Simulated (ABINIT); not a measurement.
Records of electronic-structure calculations.

**MgI2 (Fm-3m): zone-centre phonons**

Symmetry: Fm-3m, No. 225, cubic system. Conventional cell: a = 7.356 Å, b = 7.356 Å, c = 7.356 Å, α = 90.00°, β = 90.00°, γ = 90.00°. Mg has 8 I at 3.19 Å nearest. Nearest to I lie 4 Mg at 3.19 Å. Farther neighbours and most contacts between anions are not listed.

```xyz
3
Lattice="0.0000 3.6782 3.6782 3.6782 0.0000 3.6782 3.6782 3.6782 0.0000" Properties=species:S:1:pos:R:3 pbc="T T T"
Mg    0.0000    0.0000    0.0000
I     1.8391    1.8391    1.8391
I     5.5172    5.5172    5.5172
```

| Item | Value |
| --- | --- |
| method | DFT LDA, scalar-relativistic, plane waves, HGH norm-conserving pseudopotentials |
| program | ABINIT 10.8.3 |
| settings of one run | cutoff 30 Ha, 6×6×6 k-mesh, nonlocal form Legendre, Gaussian occupations, smearing width 0.001 Ha, q point (0, 0, 0), tolvrs 1.00e-10 |
| notes | The structure was built from a prototype and need not be the compound’s stable phase. The program’s warnings: Pseudopotential file pspxc: 1, not equal TO input ixc: 7 
. These are harmonic frequencies at zero temperature: anharmonic shifts and linewidths and thermal expansion are left out. Spin-orbit coupling is left out, which can matter for the heavy elements here. The HGH files keep few electrons and have no core correction, which is cheap but rough for Mg. |
| space group after relaxation | Fm-3m |
| volume per atom | 33.2 Å³ |
| gap on the k-mesh | 0.654 eV |
| highest optical zone-centre mode (no LO-TO term) | 85.1 cm⁻¹ |
| lowest optical zone-centre mode | 40.9 cm⁻¹ |
| imaginary optical modes at the zone centre (no q mesh in this session) | none |

At the LDA level the optical modes of MgI2 (Fm-3m) at the zone centre run from 41 to 85 cm⁻¹. A gap of 0.65 eV stands on the final mesh although smearing was kept, so ε∞, Born charges and the LO-TO term are missing.

Wall times in the study that this comes from, which may hold more runs than are used here (ABINIT, LDA, MgI2, 3 atoms), on shared hosts:

| run | k-mesh | cutoff | hardware | runs | wall time |
| --- | --- | --- | --- | --- | --- |
| single point | 4×4×4 | 30 Ha | 4 MPI ranks of Arm Neoverse V2 | 1 | 3.4 s |
| relax cell and atoms | 4×4×4 | 31 Ha | 4 MPI ranks of Arm Neoverse V2 | 2 | 7.9 to 26 s each |
| relax cell and atoms | 6×6×6 | 38 Ha | 4 MPI ranks of Arm Neoverse V2 | 1 | 41 s |
| single point | 6×6×6 | 30 Ha | 4 MPI ranks of Arm Neoverse V2 | 1 | 11 s |
| zone-centre linear response | 6×6×6 | 30 Ha | 4 MPI ranks of Arm Neoverse V2 | 1 | 63 s |
| zone-centre analysis | 6×6×6 | 30 Ha | 1 thread of Arm Neoverse V2 | 2 | 0.51 to 0.52 s each |

Each time is that of one step. Some steps read the files of earlier runs, which need not all be listed here.

[Host names and launcher messages were left out of these logs when they were recorded.]

[Logs are printed without paths, hosts, clocks, repeated set-up lines and the standing remarks that a program may print on its own settings, such as how far it seeks lower states.]

[Hosts, paths, dates, database ids (printed as entryN), source tags and the programs' standing remarks are cut or masked in the printed files.]
